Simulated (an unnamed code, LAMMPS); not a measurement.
# Molecular dynamics of a frame of liquid 67SiO2-18Na2O-15SrO (mol %) from 3300 K, run at 300 K (111 atoms), part 3 of 3

Wanted: a short trajectory of a frame of liquid 67SiO2-18Na2O-15SrO (mol %) from 3300 K, run at 300 K (111 atoms) with its pair distributions.

unnamed code; Kohn-Sham DFT, PBE, PAW (set soft_2), plane waves.

The cell: 26 Si, 14 Na, 6 Sr and 65 O. The starting topology of bonds comes from the classical model. The cell was made at 3300 K but the dynamics is set to 300 K: the trajectory isn't one at 3300 K. The Brillouin zone is sampled at Γ only, in a cell whose shortest periodic width is 12 Å.

So far, density (g/cm³): step 5 (distances and neighbours late in the run) 2.73.

## Step 6: Single point at the last frame

The last frame is solved again with fuller output, to read the electronic structure of a thermally displaced geometry.

Contents of input.yaml:

```yaml
crystal:
  lattice:
    - [11.68, 0.0, 0.0]
    - [0.0, 11.68, 0.0]
    - [0.0, 0.0, 11.68]
  atoms:
    - { symbol: Si, position: [0.57389, 0.57806, 0.80108] }
    - { symbol: Si, position: [0.00414, 0.03696, 0.41027] }
    - { symbol: Si, position: [0.21701, 0.5765, 0.39545] }
    - { symbol: Si, position: [0.58069, 0.22271, 0.33074] }
    - { symbol: Si, position: [0.43603, 0.80759, 0.12306] }
    - { symbol: Si, position: [0.68799, 0.55384, 0.57074] }
    - { symbol: Si, position: [0.98567, 0.75313, 0.11729] }
    - { symbol: Si, position: [0.2147, 0.10068, 0.03755] }
    - { symbol: Si, position: [0.47452, 0.61495, 0.42663] }
    - { symbol: Si, position: [0.90291, 0.61139, 0.46259] }
    - { symbol: Si, position: [0.0734, 0.7841, 0.35792] }
    - { symbol: Si, position: [0.6, 0.13363, 0.57335] }
    - { symbol: Si, position: [0.0958, 0.51723, 0.62723] }
    - { symbol: Si, position: [0.41006, 0.39718, 0.83751] }
    - { symbol: Si, position: [0.85785, 0.08586, 0.63393] }
    - { symbol: Si, position: [0.41111, 0.98319, 0.68036] }
    - { symbol: Si, position: [0.78346, 0.07524, 0.25713] }
    - { symbol: Si, position: [0.07692, 0.90554, 0.91589] }
    - { symbol: Si, position: [0.52089, 0.83956, 0.88869] }
    - { symbol: Si, position: [0.39572, 0.0461, 0.24139] }
    - { symbol: Si, position: [0.02665, 0.28058, 0.73361] }
    - { symbol: Si, position: [0.2702, 0.19368, 0.79277] }
    - { symbol: Si, position: [0.01634, 0.50717, 0.23159] }
    - { symbol: Si, position: [0.24583, 0.14527, 0.43061] }
    - { symbol: Si, position: [0.57607, 0.60569, 0.17806] }
    - { symbol: Si, position: [0.61347, 0.21507, 0.82369] }
    - { symbol: Na, position: [0.2801, 0.33479, 0.54876] }
    - { symbol: Na, position: [0.77293, 0.4226, 0.30556] }
    - { symbol: Na, position: [0.74651, 0.76872, 0.31276] }
    - { symbol: Na, position: [0.5222, 0.37195, 0.57412] }
    - { symbol: Na, position: [0.09456, 0.24377, 0.27035] }
    - { symbol: Na, position: [0.04905, 0.76179, 0.66209] }
    - { symbol: Na, position: [0.2128, 0.87579, 0.139] }
    - { symbol: Na, position: [0.15171, 0.02104, 0.65257] }
    - { symbol: Na, position: [0.61637, 0.95813, 0.12838] }
    - { symbol: Na, position: [0.3964, 0.60663, 0.9922] }
    - { symbol: Na, position: [0.6314, 0.35743, 0.03456] }
    - { symbol: Na, position: [0.81786, 0.4251, 0.79694] }
    - { symbol: Na, position: [0.35317, 0.87455, 0.43871] }
    - { symbol: Na, position: [0.08931, 0.51461, 0.89751] }
    - { symbol: Sr, position: [0.93178, 0.2446, 0.03373] }
    - { symbol: Sr, position: [0.31621, 0.72326, 0.73644] }
    - { symbol: Sr, position: [0.78147, 0.6725, 0.98301] }
    - { symbol: Sr, position: [0.37127, 0.35699, 0.1859] }
    - { symbol: Sr, position: [0.76961, 0.80133, 0.71138] }
    - { symbol: Sr, position: [0.76785, 0.03077, 0.92504] }
    - { symbol: O, position: [0.10853, 0.12407, 0.40619] }
    - { symbol: O, position: [0.98281, 0.58063, 0.57284] }
    - { symbol: O, position: [0.07786, 0.7809, 0.21917] }
    - { symbol: O, position: [0.08796, 0.37632, 0.64552] }
    - { symbol: O, position: [0.51217, 0.3063, 0.86842] }
    - { symbol: O, position: [0.35517, 0.5282, 0.40161] }
    - { symbol: O, position: [0.2664, 0.18621, 0.93167] }
    - { symbol: O, position: [0.5105, 0.12392, 0.25395] }
    - { symbol: O, position: [0.86478, 0.66831, 0.8033] }
    - { symbol: O, position: [0.32085, 0.32535, 0.75587] }
    - { symbol: O, position: [0.52893, 0.652, 0.3103] }
    - { symbol: O, position: [0.31699, 0.74338, 0.11885] }
    - { symbol: O, position: [0.14563, 0.53448, 0.28597] }
    - { symbol: O, position: [0.91983, 0.20527, 0.66866] }
    - { symbol: O, position: [0.73774, 0.25362, 0.86282] }
    - { symbol: O, position: [0.34237, 0.45358, 0.94104] }
    - { symbol: O, position: [0.052, 0.7792, 0.99576] }
    - { symbol: O, position: [0.51772, 0.01642, 0.59285] }
    - { symbol: O, position: [0.18692, 0.97334, 0.98979] }
    - { symbol: O, position: [0.25698, 0.25494, 0.35246] }
    - { symbol: O, position: [0.47499, 0.49578, 0.75024] }
    - { symbol: O, position: [0.92438, 0.52148, 0.35112] }
    - { symbol: O, position: [0.44214, 0.71122, 0.51693] }
    - { symbol: O, position: [0.73553, 0.10986, 0.56677] }
    - { symbol: O, position: [0.30932, 0.90614, 0.62383] }
    - { symbol: O, position: [0.72446, 0.19097, 0.31928] }
    - { symbol: O, position: [0.77341, 0.63591, 0.50636] }
    - { symbol: O, position: [0.71075, 0.5738, 0.16508] }
    - { symbol: O, position: [0.188, 0.7125, 0.39129] }
    - { symbol: O, position: [0.92471, 0.07424, 0.30099] }
    - { symbol: O, position: [0.79915, 0.11911, 0.12064] }
    - { symbol: O, position: [0.98785, 0.34383, 0.85049] }
    [... 27 atom lines left out ...]
    - { symbol: O, position: [0.3076, 0.03551, 0.3494] }
    - { symbol: O, position: [0.13667, 0.18454, 0.75761] }
    - { symbol: O, position: [0.46784, 0.88851, 0.77228] }
    - { symbol: O, position: [0.99319, 0.38808, 0.17947] }
    - { symbol: O, position: [0.17988, 0.51985, 0.51319] }
    - { symbol: O, position: [0.121, 0.17925, 0.09955] }
kpoints:
  mp_grid: { grid: [1, 1, 1] }
hamiltonian:
  xc: pbe
scf:
  occupations: { method: gaussian, width: 0.05 }
output:
  forces: true
  stress: true
  populations: true
  dos:
    method: { smearing: { sigma: 0.1 } }
    de: 0.1
    projected: { site_lists: { Na: [Na], O: [O], Si: [Si], Sr: [Sr] } }
  eigenvalues: true
  write_density: true
  write_potential: true
  volumetric_format: npy
  elf: true
```

On the command line:

```
$ dft run input.yaml --threads 4 --pin off --max-ram 8192MiB --backend cpu --events-out ev --progress --plain --runs-dir out
```

Numbers of over 12 decimals in the logs are rounded to 6 here.

The log of the run:

```text
[...]
Crystal: 111 atoms, lattice volume = 1593.414 Å³
Basis set: ecut = 420 eV, 31103 PW (Γ), exchange–correlation on 160×160×160 points (8 copies of the dense FFT grid, shifted against one another)
Bands: 451, of which v1, the nominal top of the filled ones, is band 340 counted from 1 (339 counted from 0)
Symmetry: 1 space group operations
[...]
k-points: 1
[...]
SCF iter   1: F=—  HF=-95603.186423 eV  |F-HF|=—  |Δ(HF+E_count)|=         —  Δρ=3.00e-3  dr2=2.98e-1  ethr=1.77e-3  ⟨swp⟩=6.0  Hψ=2053  notcnv=0  defer=101
[...]
SCF iter  10: F=-95603.126344 eV  HF=-95603.126344 eV  |F-HF|=2.09e-8  |Δ(HF+E_count)|=   1.44e-7  Δρ=1.91e-6  dr2=5.48e-8  ethr=1.47e-11  ⟨swp⟩=22.0  Hψ=4087  notcnv=0
SCF 1 converged in 10 iterations: F = -95603.126344 eV  dr2 = 5.48e-8
[...]
SCF converged after 10 iterations
Free energy (F): -95603.126344 eV
[...]
Internal energy: -95603.126344 eV  (E = F + TS)
E sigma→0 (E₀):  -95603.126344 eV
Fermi energy:    6.046186 eV
[...]
--- Forces (eV/Å), atoms counted from 1 ---
  atom   1  Si     0.59695485     3.29464095    -0.93588876
  atom   2  Si    -0.24895082    -0.68460395    -1.87860017
  atom   3  Si     2.61873358    -0.65797309     0.16575427
  atom   4  Si     2.48683297    -0.98938828    -0.08897681
  atom   5  Si     0.65862769     0.83688495    -0.13689170
  atom   6  Si    -3.50586589    -2.78745559     1.61639242
  atom   7  Si    -0.15801292     0.03664673    -0.66234741
  atom   8  Si    -0.87432949     1.95509888    -1.70796649
  atom   9  Si    -0.55710347    -1.26753656     2.30351596
  atom  10  Si     2.57182396    -0.31168332    -0.62186381
  atom  11  Si    -0.25241519     0.78624964    -1.00828348
  atom  12  Si    -0.15149675    -0.27746346     2.48763959
  atom  13  Si     0.91375774    -0.17972486    -0.01725940
  atom  14  Si    -0.06382008    -0.31662005     0.89512959
[...]
atom 110  O     -0.45702786    -0.75915413     1.00717397
  atom 111  O     -0.17430236    -0.40123481    -0.36244939
  max |Σ_I F_I| component: 1.18e-4 eV/Å
--- Stress (GPa, compression-positive) ---
        1.005158       1.623571       1.069394
        1.623570       1.792535      -1.014222
        1.069393      -1.014224       1.626058
  P = ⅓ Tr σ = 1.4746 GPa (14.746 kbar)
--- Band table (eV) ---
[...]
--- Löwdin populations: 111 sites ---
  site symbol       q [e]
     0     Si      2.4012
     1     Si      2.2687
     2     Si      2.2608
[...]
110      O      7.0005
  spilling = 0.011481 (of n_electrons = 680.000000)
```

Run time: 27 s. Hardware: 4 threads of Arm Neoverse V2, shared host; peak memory 2.2 GiB.

The run gave:

```
free energy                                      : -95603.1263 eV
free energy per atom                             : -861.2894 eV/atom
SCF cycles                                       : 10
pressure                                         : 1.475 GPa
r.m.s. force component                           : 1.103 eV/Å
longest force                                    : 6.389 eV/Å
Fermi energy                                     : 6.046 eV
gap (highest filled to lowest empty level) : 1.75 eV
spilling of the projection                       : 0.01148
```

Length of the force by element:

| element | coordination | atoms | mean length of the force (eV/Å) | spread | least | most |
| --- | --- | --- | --- | --- | --- | --- |
| Na | all | 14 | 0.782 | 0.318 | 0.209 | 1.41 |
| O | all | 65 | 1.52 | 0.941 | 0.299 | 6.39 |
| Si | all | 26 | 2.37 | 1.18 | 0.682 | 5.82 |
| Sr | all | 6 | 0.930 | 0.372 | 0.488 | 1.41 |

Löwdin charges by element (they lack the spilled electrons, 0.070 e an atom on average):

| element | coordination | atoms | mean charge (e) | spread | least | most |
| --- | --- | --- | --- | --- | --- | --- |
| Na | all | 14 | 0.795 | 0.0233 | 0.744 | 0.834 |
| O | all | 65 | -0.878 | 0.0964 | -1.28 | -0.767 |
| Si | all | 26 | 1.65 | 0.0571 | 1.55 | 1.74 |
| Sr | all | 6 | 1.80 | 0.0144 | 1.78 | 1.82 |

States in the cell by windows of 1 eV, zero at the Fermi level; the larger projections on atomic orbitals stand beside the total:

| from (eV) | to (eV) | total | O p | Si p |
| --- | --- | --- | --- | --- |
| -10 | -9 | 18.9 | 13.7 | 2.9 |
| -9 | -8 | 28.0 | 21.2 | 5.0 |
| -8 | -7 | 23.3 | 18.7 | 2.7 |
| -7 | -6 | 54.9 | 45.9 | 4.3 |
| -6 | -5 | 62.6 | 55.2 | 3.0 |
| -5 | -4 | 68.4 | 62.8 | 2.0 |
| -4 | -3 | 58.0 | 54.2 | 1.5 |
| -3 | -2 | 36.5 | 34.4 | 0.8 |
| -2 | -1 | 7.3 | 6.7 | 0.1 |
| -1 | 0 | 1.9 | 1.8 | 0.0 |
| 0 | 1 | 2.0 | 0.1 | 0.0 |
| 1 | 2 | 1.8 | 0.2 | 0.1 |
| 2 | 3 | 13.8 | 1.5 | 1.5 |
| 3 | 4 | 26.8 | 2.6 | 5.3 |
| 4 | 5 | 42.6 | 3.7 | 9.8 |

Between -26 and -10 eV lie 280 more states.

The stored curve holds about 640 of the 680 electrons; the rest, give or take the few that broadening carries across the Fermi level, lie in deeper levels below its range.

The levels nearest the highest filled one (over half full), pooled over k-points and spins:

| level less the highest filled one (eV) | occupation |
| --- | --- |
| -1.25 | 2 |
| -1.08 | 2 |
| -0.953 | 2 |
| -0.360 | 2 |
| -0.221 | 2 |
| 0 | 2 |
| 1.75 | 0 |
| 2.82 | 0 |
| 3.17 | 0 |
| 3.29 | 0 |
| 3.31 | 0 |
| 3.51 | 0 |

ELF in the ac plane at fractional y = 0.031, with atoms of Si and Na and Sr and O within 0.2 Å of it. It is the smooth field of the valence electrons, not physical close to the nuclei.

Values, 13 rows by 16 columns, each cell a mean:
```
0.64 0.16 0.56 0.66 0.23 0.02 0.01 0.02 0.14 0.38 0.18 0.75 0.53 0.64 0.39 0.82
0.57 0.15 0.10 0.10 0.05 0.16 0.09 0.04 0.53 0.81 0.47 0.57 0.68 0.50 0.26 0.70
0.08 0.02 0.01 0.03 0.42 0.77 0.54 0.07 0.24 0.60 0.43 0.07 0.27 0.46 0.32 0.09
0.01 0.09 0.29 0.11 0.30 0.68 0.62 0.20 0.14 0.07 0.04 0.08 0.61 0.77 0.74 0.23
0.08 0.33 0.48 0.34 0.05 0.18 0.23 0.66 0.70 0.53 0.09 0.17 0.29 0.53 0.42 0.24
0.55 0.08 0.19 0.08 0.10 0.07 0.17 0.72 0.69 0.62 0.20 0.61 0.48 0.23 0.71 0.71
0.48 0.14 0.07 0.08 0.11 0.06 0.03 0.27 0.41 0.18 0.09 0.33 0.22 0.17 0.69 0.72
0.14 0.26 0.16 0.15 0.57 0.64 0.33 0.02 0.01 0.01 0.02 0.05 0.04 0.05 0.28 0.31
0.23 0.12 0.05 0.32 0.74 0.69 0.53 0.12 0.12 0.03 0.18 0.45 0.40 0.31 0.70 0.75
0.25 0.02 0.01 0.11 0.39 0.46 0.17 0.22 0.30 0.08 0.30 0.68 0.45 0.32 0.71 0.75
0.04 0.02 0.03 0.16 0.57 0.65 0.29 0.16 0.11 0.05 0.08 0.24 0.31 0.27 0.13 0.17
0.01 0.05 0.16 0.25 0.69 0.80 0.43 0.04 0.01 0.14 0.11 0.12 0.46 0.47 0.11 0.01
0.20 0.10 0.60 0.66 0.28 0.27 0.07 0.03 0.01 0.02 0.02 0.22 0.34 0.16 0.10 0.37
```
Columns run along a (11.7 Å), rows up along c (11.7 Å). Atoms in or near the plane, at fractional coordinates: Si at (0.00, 0.41), Si at (0.40, 0.24), Na at (0.15, 0.65), Sr at (0.77, 0.93), O at (0.52, 0.59), O at (0.94, 0.53), O at (0.31, 0.35).

Valence density in the ac plane at fractional y = 0.031, with atoms of Si and Na and Sr and O within 0.2 Å of it. It is the smooth field of the valence electrons, not physical close to the nuclei.

Ten steps, logarithmic in the rise over the least value, from '0' (0 e/Å³) to '9' (14 e/Å³), each cell a mean:
```
321124542100000000000024566421344
421112221000000000122225656532356
321000000000000001344324666521244
100000000011100002354322344210111
000000000134321001222110112221100
000000000245532100000000023554200
000133200134432110000000125775310
001489720112322232210000124564310
001599730011123456531001122333211
200145310111112578742112222223443
310000001110001466531112221125776
421000000000000122210001111125787
321110000110000000000000000013455
112211012332100000000000000001222
122221114676310000000000000011232
221110025787521000000011221123454
210000013566421111000123332235664
100000001233212221100123432234543
000000001122212221100112322211211
000000002344321110001111122110000
000000013566421000012100122210000
000001123455310000011100112110000
000013332222100000000000111100000
110124543110000000000001333210111
```
Columns run along a (11.7 Å), rows up along c (11.7 Å). Atoms in or near the plane, at fractional coordinates: Si at (0.00, 0.41), Si at (0.40, 0.24), Na at (0.15, 0.65), Sr at (0.77, 0.93), O at (0.52, 0.59), O at (0.94, 0.53), O at (0.31, 0.35).

Mean Löwdin charges: Na +0.80, O -0.88, Si +1.65, Sr +1.80 e (they miss 1.1 % of the electrons, so they add up to more than the cell's charge).

A closer look about O92, which bears the longest force: 15 atoms, nearest first, numbered in the order of the input, with positions taken from that point.

| atom | x | y | z | distance (Å) | bonds | Löwdin charge (e) | Fx | Fy | Fz (eV/Å) |
| --- | --- | --- | --- | --- | --- | --- | --- | --- | --- |
| O92 | 0.00 | 0.00 | 0.00 | 0.00 | 3 | -1.00 | -0.85 | -4.43 | 4.53 |
| Si15 | 0.18 | 1.02 | -1.03 | 1.47 | 4 | 1.71 | 0.46 | 3.10 | -4.90 |
| Sr45 | -0.85 | -2.30 | -0.13 | 2.46 | 4 | 1.81 | -0.25 | 0.34 | 0.25 |
| O90 | 1.16 | 0.30 | -2.24 | 2.54 | 3 | -0.82 | -0.42 | 0.24 | 1.23 |
| Sr46 | -0.87 | 0.38 | 2.37 | 2.55 | 6 | 1.78 | 1.24 | -0.51 | 0.03 |
| O70 | -1.25 | 1.30 | -1.82 | 2.56 | 2 | -0.79 | 0.08 | -0.20 | -0.64 |
| O60 | 0.90 | 2.42 | -0.63 | 2.66 | 2 | -0.78 | 1.91 | 1.66 | 0.65 |
| O101 | 1.48 | -0.16 | 2.45 | 2.87 | 2 | -0.97 | -0.23 | 0.50 | -0.55 |
| O81 | -2.12 | -1.72 | 2.17 | 3.49 | 5 | -1.02 | -0.74 | -0.61 | -0.79 |
| O98 | -2.92 | 1.01 | 1.63 | 3.50 | 2 | -0.98 | -0.84 | 0.65 | -0.19 |
| O61 | -1.22 | 2.98 | 1.64 | 3.62 | 5 | -0.99 | 0.90 | 0.80 | 1.03 |
| Si12 | -2.83 | 1.58 | -1.74 | 3.68 | 4 | 1.74 | -0.15 | -0.28 | 2.49 |
| Si18 | 2.74 | -1.08 | 2.26 | 3.71 | 4 | 1.58 | 1.59 | -1.40 | 0.10 |
| Na34 | 3.61 | 0.27 | -0.82 | 3.71 | 6 | 0.80 | 0.10 | -0.49 | 0.20 |
| Na32 | 2.41 | -2.76 | -0.71 | 3.74 | 5 | 0.76 | -0.28 | -0.07 | 0.91 |

The column of bonds counts only the pairs O-Si within 2.16 Å, O-Na within 3.08 Å, O-Sr within 3.05 Å; other neighbours, such as metal atoms beside each other in a compound, aren't counted, and periodic images can show an atom twice.

## Step 7: Results

- mean temperature, second half: 756.5 K
- temperature swing, second half: 129.2 K
- mean pressure, second half: 1.892 GPa
- free energy per atom: -861.2894 eV/atom
- pressure: 1.475 GPa
- r.m.s. force component: 1.103 eV/Å
- gap (highest filled to lowest empty level): 1.75 eV
- wall time of the 3 DFT runs: 40 min

**Reading.** Over the second half of 200 fs the temperature averages 756 K, falling from about 931 to 602 K (means over the first and last quarter of that half). The mean temperature of 756 K lies well off the 300 K of the input, so the thermostat hasn't yet brought the run to equilibrium. The run spans 0.20 ps, too short for its means to be equilibrium values. 62 % of the oxygens bridge two formers (Si) and 37 % are non-bridging; 2 % join none. The highest filled and lowest empty levels differ by 1.75 eV (at Γ alone); a semilocal functional tends to put such gaps too low. In a disordered cell it changes from sample to sample and from frame to frame.

**Limits.** The pressure of a single frame lacks the kinetic term, about 0.73 GPa here.

[Logs are printed without paths, hosts, clocks, repeated set-up lines and the standing remarks that a program may print on its own settings, such as how far it seeks lower states.]

[Hosts, paths, dates, database ids (printed as entryN), source tags and the programs' standing remarks are cut or masked in the printed files.]
